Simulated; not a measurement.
**Al(110) / 4.5 Å vacuum / Al(110): how long must the leads be?**

A convergence test of lead length for Al(110) / 4.5 Å vacuum / Al(110).

Program: an electronic-structure code. Level of theory: plane-wave DFT, PBE, PAW files; density and current solved under bias between two reservoirs (Landauer), atoms on ideal sites. Results are calculated unless marked as measured.

## 1. The structure

The cell holds 24 atoms: 24 Al. Its edges and angles: a = 2.862 Å, b = 4.048 Å, c = 49.986 Å, α = 90.0°, β = 90.0°, γ = 90.0°. It derives from Al. Regions: left lead, 12 atoms (12 Al); right lead, 12 atoms (12 Al). Vacuum lies along c.

## 2. Leads of 15.7 Å

The density is solved on a 7×5 mesh with one point along the slab's normal, since vacuum closes the cell; the transmission takes a finer 14×10 mesh, because tunnelling weighs small parts of the zone. The current is taken at 300 K, and the energy step of 0.036 eV resolves that Fermi function; the density is filled with the wider smearing of 0.1 eV, which the coarser mesh needs. The outer part of each lead acts as a reservoir. Here each lead spans 15.7 Å between its outer planes; longer leads screen the junction better and cost more bands and plane waves.

y

The input, input.yaml:

```yaml
crystal:
  lattice:
    - [2.862347037, 0.0, 0.0]
    - [0.0, 4.04797, 0.0]
    - [0.0, 0.0, 49.9858174074]
  atoms:
    - { symbol: Al, position: [0.0, 0.0, 0.1400397225] }
    - { symbol: Al, position: [0.5, 0.5, 0.1686713143] }
    - { symbol: Al, position: [0.0, 0.0, 0.1973029061] }
    - { symbol: Al, position: [0.5, 0.5, 0.2259344978] }
    - { symbol: Al, position: [0.0, 0.0, 0.2545660896] }
    - { symbol: Al, position: [0.5, 0.5, 0.2831976814] }
    - { symbol: Al, position: [0.0, 0.0, 0.3118292732] }
    - { symbol: Al, position: [0.5, 0.5, 0.3404608649] }
    - { symbol: Al, position: [0.0, 0.0, 0.3690924567] }
    - { symbol: Al, position: [0.5, 0.5, 0.3977240485] }
    - { symbol: Al, position: [0.0, 0.0, 0.4263556403] }
    - { symbol: Al, position: [0.5, 0.5, 0.454987232] }
    - { symbol: Al, position: [0.5, 0.5, 0.545012768] }
    - { symbol: Al, position: [0.0, 0.0, 0.5736443597] }
    - { symbol: Al, position: [0.5, 0.5, 0.6022759515] }
    - { symbol: Al, position: [0.0, 0.0, 0.6309075433] }
    - { symbol: Al, position: [0.5, 0.5, 0.6595391351] }
    - { symbol: Al, position: [0.0, 0.0, 0.6881707268] }
    - { symbol: Al, position: [0.5, 0.5, 0.7168023186] }
    - { symbol: Al, position: [0.0, 0.0, 0.7454339104] }
    - { symbol: Al, position: [0.5, 0.5, 0.7740655022] }
    - { symbol: Al, position: [0.0, 0.0, 0.8026970939] }
    - { symbol: Al, position: [0.5, 0.5, 0.8313286857] }
    - { symbol: Al, position: [0.0, 0.0, 0.8599602775] }
kpoints:
  mp_grid: { grid: [7, 5, 1] }
hamiltonian:
  xc: pbe
scf:
  occupations: { method: fermi_dirac, width: 0.1 }
  max_iter: 80
output:
  current_voltage:
    leads: [[5, 7], [17, 19]]
    bias: [0.5]
    kmesh: [14, 10]
    de: 0.036
    electrode_ends: [11, 12]
  write_potential: true
  write_density: true
  volumetric_format: npy
```

Command:

```
$ dft run input.yaml --threads 8 --pin off --max-ram 14336MiB --backend cpu --events-out ev --progress --plain --runs-dir out
```

Numbers of over 12 decimals in the logs are rounded to 6 here.

Output:

```text
Engine: dft, aarch64-unknown-linux-gnu
Pseudopotentials: kind: paw
Pseudopotential: Al, paw, valence charge 3, recommended cutoff 420 eV (normal), Al.paw
Functional definition: PBE
  parameter kappa = 0.804
  parameter beta = 0.066725
  exchange = pbe_x(kappa = kappa, mu = beta*pi^2/3)
  correlation = pbe_c(beta = beta)
Crystal: 24 atoms, lattice volume = 579.170 Å³
Basis set: ecut = 420 eV, 11355 PW (Γ)
Bands: 60, of which v1, the nominal top of the filled ones, is band 36 counted from 1 (35 counted from 0)
Symmetry: 8 space group operations
Space group: Pmmm (ITA 47), of the structure as read, at distance tolerance 8.3e-5 Å
k-points: 12 of 35
Non-local potential: Al, projectors of the file, l = 0: 2, l = 1: 2, l = 2: 1
PAW form: soft (Blöchl's): semilocal exchange-correlation on the pseudo side does not see the compensation charge
PAW one-centre angular grid: Al, 110 points (default); XC on 64 Gauss nodes
Initial density: superposition of atomic densities (neutral atoms: chi_scale 0, normalization atom), corrected by the library's trained network
Initial wavefunctions: pseudopotential atomic-orbital guess
Functional: x = pbe(κ = 0.804, μ = 0.219515), c = pbe(β = 0.066725)
SCF iter   1: F=—  HF=-12897.527151 eV  |F-HF|=—  |Δ(HF+E_count)|=         —  Δρ=1.74e-3  dr2=4.99e-1  ethr=1.77e-3  ⟨swp⟩=11.2  Hψ=4411  notcnv=0  defer=12
preconditioner: auto → LDOS  [metal: Δε(μ)=0.024 eV  Ē_g=6.561 eV  σ=0.100 eV  W_gap=0.06  n_scr=68 (ndim 8)  ℏωp=13.1 eV  f_vac=0.204  D(μ)=11.20/eV (n_scr^D=62)  β→1.0]
SCF iter   2: F=—  HF=-12897.516539 eV  |F-HF|=—  |Δ(HF+E_count)|=   1.06e-2  Δρ=5.89e-4  dr2=7.77e-3  ethr=6.93e-4  ⟨swp⟩=1.8  Hψ=852  notcnv=0  defer=24
SCF iter   3: F=—  HF=-12897.517193 eV  |F-HF|=—  |Δ(HF+E_count)|=   6.53e-4  Δρ=1.64e-4  dr2=5.13e-4  ethr=1.08e-5  ⟨swp⟩=2.6  Hψ=1235  notcnv=0  defer=24
SCF iter   4: F=—  HF=-12897.517191 eV  |F-HF|=—  |Δ(HF+E_count)|=   1.39e-6  Δρ=3.74e-5  dr2=3.97e-5  ethr=7.12e-7  ⟨swp⟩=2.5  Hψ=1226  notcnv=0  defer=24
SCF iter   5: F=—  HF=-12897.517202 eV  |F-HF|=—  |Δ(HF+E_count)|=   1.06e-5  Δρ=1.09e-5  dr2=1.65e-6  ethr=5.52e-8  ⟨swp⟩=2.3  Hψ=1134  notcnv=0  defer=24
SCF iter   6: F=—  HF=-12897.517202 eV  |F-HF|=—  |Δ(HF+E_count)|=   1.03e-7  Δρ=3.13e-6  dr2=1.47e-7  ethr=1.39e-10  ⟨swp⟩=35.8  Hψ=4133  notcnv=0
SCF iter   7: F=-12897.517202 eV  HF=-12897.517202 eV  |F-HF|=6.15e-9  |Δ(HF+E_count)|=   3.98e-8  Δρ=7.58e-7  dr2=1.50e-8  ethr=1.39e-10  ⟨swp⟩=4.3  Hψ=1449  notcnv=0
SCF 1 converged in 7 iterations: F = -12897.517202 eV  dr2 = 1.50e-8
  greatest PAW one-centre occupation: 0.481 electrons in one spin orbital (limit 2), on the Al atom at site 23 (counted from 0), in its partial waves of l = 0
bias +0 V, iteration  1: dr2 1.19e-1 eV, mean Fermi level 4.2275 eV
bias +0 V, iteration  2: dr2 2.22e-3 eV, mean Fermi level 4.2258 eV
bias +0 V, iteration  3: dr2 1.41e-4 eV, mean Fermi level 4.2254 eV
bias +0 V, iteration  4: dr2 3.79e-6 eV, mean Fermi level 4.2248 eV
bias +0 V, iteration  5: dr2 1.20e-7 eV, mean Fermi level 4.2246 eV
bias +0 V, iteration  6: dr2 7.92e-9 eV, mean Fermi level 4.2246 eV
bias +0.5 V, iteration  1: dr2 6.12e1 eV, mean Fermi level 4.1938 eV
bias +0.5 V, iteration  2: dr2 2.82e0 eV, mean Fermi level 4.2170 eV
bias +0.5 V, iteration  3: dr2 7.79e-3 eV, mean Fermi level 4.2255 eV
bias +0.5 V, iteration  4: dr2 5.22e-4 eV, mean Fermi level 4.2238 eV
bias +0.5 V, iteration  5: dr2 4.50e-5 eV, mean Fermi level 4.2241 eV
bias +0.5 V, iteration  6: dr2 5.33e-6 eV, mean Fermi level 4.2240 eV
bias +0.5 V, iteration  7: dr2 8.70e-7 eV, mean Fermi level 4.2240 eV
bias +0.5 V, iteration  8: dr2 1.53e-7 eV, mean Fermi level 4.2240 eV
bias +0.5 V, iteration  9: dr2 1.68e-8 eV, mean Fermi level 4.2240 eV
transmission: 115 of 1104 steps passed
transmission: 230 of 1104 steps passed
[...]
transmission: 1104 of 1104 steps passed
WARN: The output density's exchange-correlation potential varies sharply where the density is thin. Do not read a vacuum level from v_tot or v_xc, or from such a field of the output density. On a cell that repeats whose density bears no net charge and no dipole along the vacuum's axis use v_es (v_loc + v_h of the components); under efield.dipole_correction with no amplitude use v_es + v_field, which holds any externa [...]
SCF converged after 7 iterations
Free energy (F): -12897.517202 eV
Harris-Foulkes:  -12897.517202 eV  (|F-HF|=6.15e-9)
Internal energy: -12897.152163 eV  (E = F + TS)
E sigma→0 (E₀):  -12897.334683 eV
Entropy (-TS):   -0.365039 eV (-15.210 meV/atom)
Fermi energy:    4.246477 eV
--- Per-component energies (eV) ---
  E_band       = -2.460975
  E_kinetic    = 529.861615
  E_local      = -17043.707764  (includes V_loc(G=0)·N_el)
  E_nonlocal   = 249.314332
  E_hartree    = 8515.900308
  E_xc         = -944.294689
  E_vxc        = -682.466251  (∫ρ·V_xc dr)
  E_paw        = -11215.320661  (= ΣΔE_a)
  E_vpaw       = -87.269293  (= ΣTr[D̂ρ^β])
  E_aug_tail   = -0.000053  (compensation charges beyond the density's cutoff)
  E_ewald      = 7011.094748
  E_smearing   = -0.365039  (= −TS)
  E_closure    = -0.000000  (closes the sum)
  Σ components = -12897.517202   (vs F -12897.517202, Δ=0.00e0)
--- Band table (eV; the first three rows and the last of 12) ---
  k-point 0: bands = [... 32 lower, 3.6986, 3.7008, 3.9399, 3.9456, 4.0832, 4.2999, 4.6304, 4.8030, ... 20 higher]
  k-point 1: bands = [... 32 lower, 4.1421, 4.1967, 4.4859, 4.8259, 5.6084, 5.7253, 5.8595, 5.8785, ... 20 higher]
  k-point 2: bands = [... 32 lower, 3.4063, 3.4673, 3.8027, 4.0617, 5.0160, 5.1624, 5.3570, 5.7090, ... 20 higher]
  k-point 11: bands = [... 32 lower, 2.4331, 2.4347, 2.7632, 2.8011, 2.9401, 2.9536, 2.9746, 2.9833, ... 20 higher]
--- Current–voltage curve ---
  leads      : [5, 7] from 7.00 to 22.74 and [17, 19] from 27.24 to 42.99 Å, reservoirs outside 16.74 and 33.24
  electrodes : end at 22.74 and 27.24 Å
  density    : 115 bands, filled at a thermal energy of 1.000e-1 eV; current at 300 K
  bias (V)   current (A)   every other point   every other energy   edges, levels   drop (V)   electrons moved   misfit (meV)   iterations
        +0      0.0000e0            0.0000e0             0.0000e0        0.0000e0     +0.000            0.00e0          208.0   6
      +0.5     8.0638e-6           7.6931e-6            8.0617e-6       1.5977e-8     +0.450           1.25e-2          206.6   9
  At 0 V the conductance is 2.2158e-5 S, 1.9123e14 S/m².
```

Wall time 2.5 min (8 threads of Arm Neoverse V2, shared host); peak memory 3.5 GiB.

In the SCF lines HF is the Harris–Foulkes energy and dr2 the Hartree energy of the density residual, in eV; the loop may stop once dr2 is under the threshold and the program's other checks hold. Hψ counts applications of the Hamiltonian.

The run finished; it serves as a test, and its numbers are not taken as the result.

## 3. Leads of 22.9 Å

Here each lead spans 22.9 Å between its outer planes; longer leads screen the junction better and cost more bands and plane waves.

p

System of this step: Al(110) / 4.5 Å vacuum / Al(110). The cell holds 34 atoms: 34 Al. Its edges and angles: a = 2.862 Å, b = 4.048 Å, c = 64.298 Å, α = 90.0°, β = 90.0°, γ = 90.0°. It derives from Al. Regions: left lead, 17 atoms (17 Al); right lead, 17 atoms (17 Al). Vacuum lies along c.

The input, input.yaml:

```yaml
crystal:
  lattice:
    - [2.862347037, 0.0, 0.0]
    - [0.0, 4.04797, 0.0]
    - [0.0, 0.0, 64.2975525926]
  atoms:
    - { symbol: Al, position: [0.0, 0.0, 0.1088688405] }
    - { symbol: Al, position: [0.5, 0.5, 0.1311274408] }
    - { symbol: Al, position: [0.0, 0.0, 0.153386041] }
    - { symbol: Al, position: [0.5, 0.5, 0.1756446412] }
    - { symbol: Al, position: [0.0, 0.0, 0.1979032414] }
    - { symbol: Al, position: [0.5, 0.5, 0.2201618417] }
    - { symbol: Al, position: [0.0, 0.0, 0.2424204419] }
    - { symbol: Al, position: [0.5, 0.5, 0.2646790421] }
    - { symbol: Al, position: [0.0, 0.0, 0.2869376423] }
    - { symbol: Al, position: [0.5, 0.5, 0.3091962425] }
    - { symbol: Al, position: [0.0, 0.0, 0.3314548428] }
    - { symbol: Al, position: [0.5, 0.5, 0.353713443] }
    - { symbol: Al, position: [0.0, 0.0, 0.3759720432] }
    - { symbol: Al, position: [0.5, 0.5, 0.3982306434] }
    - { symbol: Al, position: [0.0, 0.0, 0.4204892437] }
    - { symbol: Al, position: [0.5, 0.5, 0.4427478439] }
    - { symbol: Al, position: [0.0, 0.0, 0.4650064441] }
    - { symbol: Al, position: [0.0, 0.0, 0.5349935559] }
    - { symbol: Al, position: [0.5, 0.5, 0.5572521561] }
    - { symbol: Al, position: [0.0, 0.0, 0.5795107563] }
    - { symbol: Al, position: [0.5, 0.5, 0.6017693566] }
    - { symbol: Al, position: [0.0, 0.0, 0.6240279568] }
    - { symbol: Al, position: [0.5, 0.5, 0.646286557] }
    - { symbol: Al, position: [0.0, 0.0, 0.6685451572] }
    - { symbol: Al, position: [0.5, 0.5, 0.6908037575] }
    - { symbol: Al, position: [0.0, 0.0, 0.7130623577] }
    - { symbol: Al, position: [0.5, 0.5, 0.7353209579] }
    - { symbol: Al, position: [0.0, 0.0, 0.7575795581] }
    - { symbol: Al, position: [0.5, 0.5, 0.7798381583] }
    - { symbol: Al, position: [0.0, 0.0, 0.8020967586] }
    - { symbol: Al, position: [0.5, 0.5, 0.8243553588] }
    - { symbol: Al, position: [0.0, 0.0, 0.846613959] }
    - { symbol: Al, position: [0.5, 0.5, 0.8688725592] }
    - { symbol: Al, position: [0.0, 0.0, 0.8911311595] }
kpoints:
  mp_grid: { grid: [7, 5, 1] }
hamiltonian:
  xc: pbe
scf:
  occupations: { method: fermi_dirac, width: 0.1 }
  max_iter: 80
output:
  current_voltage:
    leads: [[7, 9], [24, 26]]
    bias: [0.5]
    kmesh: [14, 10]
    de: 0.036
    electrode_ends: [16, 17]
  write_potential: true
  write_density: true
  volumetric_format: npy
```

Output:

```text
[...]
Crystal: 34 atoms, lattice volume = 744.996 Å³
Basis set: ecut = 420 eV, 14619 PW (Γ)
Bands: 85, of which v1, the nominal top of the filled ones, is band 51 counted from 1 (50 counted from 0)
Symmetry: 8 space group operations
[...]
k-points: 12 of 35
[...]
SCF iter   1: F=—  HF=-18272.751939 eV  |F-HF|=—  |Δ(HF+E_count)|=         —  Δρ=1.57e-3  dr2=7.33e-1  ethr=1.77e-3  ⟨swp⟩=11.4  Hψ=6360  notcnv=0  defer=21
[...]
SCF iter   6: F=-18272.743888 eV  HF=-18272.743888 eV  |F-HF|=1.08e-8  |Δ(HF+E_count)|=   3.23e-8  Δρ=2.21e-6  dr2=8.00e-8  ethr=9.80e-11  ⟨swp⟩=22.9  Hψ=5948  notcnv=0
the search or the solves at the SCF's close seem to have found levels that the self-consistency loop had missed (the run counts 1). By its estimate they hold under 1e-12 electrons; where the run keeps them, the occupations were computed again with them
SCF 1 converged in 6 iterations: F = -18272.743888 eV  dr2 = 8.00e-8
[...]
bias +0 V, iteration  1: dr2 5.18e-3 eV, mean Fermi level 5.0289 eV
bias +0 V, iteration  2: dr2 1.68e-4 eV, mean Fermi level 5.0281 eV
bias +0 V, iteration  3: dr2 1.25e-5 eV, mean Fermi level 5.0279 eV
bias +0 V, iteration  4: dr2 4.65e-7 eV, mean Fermi level 5.0278 eV
bias +0 V, iteration  5: dr2 4.58e-8 eV, mean Fermi level 5.0277 eV
bias +0.5 V, iteration  1: dr2 1.36e2 eV, mean Fermi level 5.0089 eV
bias +0.5 V, iteration  2: dr2 5.58e-1 eV, mean Fermi level 5.0277 eV
bias +0.5 V, iteration  3: dr2 1.64e-2 eV, mean Fermi level 5.0304 eV
bias +0.5 V, iteration  4: dr2 1.97e-4 eV, mean Fermi level 5.0301 eV
bias +0.5 V, iteration  5: dr2 2.65e-5 eV, mean Fermi level 5.0304 eV
bias +0.5 V, iteration  6: dr2 4.92e-6 eV, mean Fermi level 5.0304 eV
bias +0.5 V, iteration  7: dr2 7.21e-7 eV, mean Fermi level 5.0304 eV
bias +0.5 V, iteration  8: dr2 1.40e-7 eV, mean Fermi level 5.0304 eV
bias +0.5 V, iteration  9: dr2 4.31e-9 eV, mean Fermi level 5.0304 eV
transmission: 144 of 1440 steps passed
transmission: 294 of 1440 steps passed
[...]
transmission: 1440 of 1440 steps passed
[...]
SCF converged after 6 iterations
Free energy (F): -18272.743888 eV
[...]
Internal energy: -18272.312131 eV  (E = F + TS)
E sigma→0 (E₀):  -18272.528010 eV
Entropy (-TS):   -0.431757 eV (-12.699 meV/atom)
Fermi energy:    5.029147 eV
[...]
--- Band table (eV; the first three rows and the last of 12) ---
  k-point 0: bands = [... 47 lower, 4.4233, 4.7557, 4.7598, 4.7993, 4.8659, 5.1558, 5.3714, 5.5543, ... 30 higher]
  k-point 1: bands = [... 47 lower, 5.1871, 5.3286, 5.5921, 6.2331, 6.3084, 6.5289, 6.6381, 6.6382, ... 30 higher]
  k-point 2: bands = [... 47 lower, 4.4509, 4.6777, 4.8031, 5.5160, 5.6915, 5.8683, 6.0329, 6.7037, ... 30 higher]
  k-point 11: bands = [... 47 lower, 3.1310, 3.3093, 3.3105, 3.6363, 3.6580, 3.6845, 3.6927, 3.7236, ... 30 higher]
--- Current–voltage curve ---
[...]
electrodes : end at 29.90 and 34.40 Å
  density    : 144 bands, filled at a thermal energy of 1.000e-1 eV; current at 300 K
[...]
At 0 V the conductance is 2.1981e-5 S, 1.8971e14 S/m².
```

Elapsed: 3.3 min, on 8 threads; peak memory 5.4 GiB.

Numbers from this step:

* free energy: -18272.7439 eV
* energy at zero smearing: -18272.5280 eV
* Fermi energy: 5.029 eV
* conductance at 0 V: 1.90e14 S/m²
* conductance at 0 V per cell: 0.2837 G₀
* current at 0.5 V: 8.07e-6 A
* voltage drop at 0.5 V: 0.4562 V
* cell area: 11.59 Å²
* I/V at the lowest positive bias, per cell: 0.2082 G₀

Cell area 11.587 Å². Current through one cell, I against bias:

```csv
bias (V),"current through one cell, I (μA)"
0.000,0
0.500,8.07
```

Curves for up to five of the biases; the window between the two Fermi levels is ±V/2. Table of transmission per spin, zone mean by energy, zero at the mean Fermi level; read off at these points:

```csv
energy (eV),0 V,0.5 V
-0.540,-,0.158
-0.504,-,0.164
-0.432,-,0.170
-0.396,-,0.172
-0.324,-,0.191
-0.288,0.197,0.187
-0.216,0.213,0.207
-0.180,0.232,0.210
-0.144,0.235,0.230
-0.072,0.265,0.187
-0.036,0.275,0.211
0.000,0.291,0.207
0.036,0.288,0.193
0.072,0.290,0.190
0.108,0.315,0.210
0.144,0.279,0.208
0.180,0.267,0.224
0.216,0.281,0.253
0.288,0.249,0.232
0.324,-,0.247
0.396,-,0.243
0.432,-,0.239
0.504,-,0.241
0.540,-,0.227
```

Open channels of the leads at 0 V, zone mean against energy, zero at the Fermi level:

```csv
energy (eV),channels left,channels right
-0.288,2.08,2.08
-0.252,2.11,2.11
-0.216,2.15,2.15
-0.180,2.09,2.09
-0.144,2.09,2.09
-0.108,2.08,2.08
-0.072,2.11,2.11
-0.036,2.19,2.19
0.000,2.22,2.22
0.036,2.22,2.22
0.072,2.34,2.34
0.108,2.31,2.31
0.144,2.35,2.35
0.180,2.34,2.34
0.216,2.34,2.34
0.252,2.31,2.31
0.288,2.19,2.19
```

Hartree potential energy less that at 0 V, planar mean, 0.5 V against z:

z (Å), Hartree potential energy less that at 0 V, planar mean, 0.5 V (eV) and a bar from the least value:
```
        0     -0.005 ###############
        2      0.089 ####################
        4      0.181 ##########################
        6      0.247 ##############################
        8      0.250 ##############################
       10      0.247 ##############################
       12      0.244 ##############################
       14      0.242 ##############################
       16      0.237 #############################
       18      0.235 #############################
       20      0.231 #############################
       22      0.235 #############################
       24      0.225 #############################
       26      0.225 #############################
       28      0.216 ############################
       30      0.215 ############################
       32      0.005 ###############
       34     -0.219 ##
       36     -0.216 ##
       38     -0.217 ##
       40     -0.223 #
       42     -0.225 #
       44     -0.219 ##
       46     -0.224 #
       48     -0.232 #
       50     -0.240 
       52     -0.240 
       54     -0.240 
       56     -0.244 
       58     -0.248 
       60     -0.205 ###
       62     -0.114 ########
       64     -0.019 ##############
```

The biased cycles converged, and the potential of a lead differs from one period to the next by at most 35 meV, within some hundredths of an eV as wanted.

(Part 1 of 2 ends here.)

[Logs are printed without paths, hosts, clocks, repeated set-up lines and the standing remarks that a program may print on its own settings, such as how far it seeks lower states.]

[Hosts, paths, dates, database ids (printed as entryN), source tags and the programs' standing remarks are cut or masked in the printed files.]
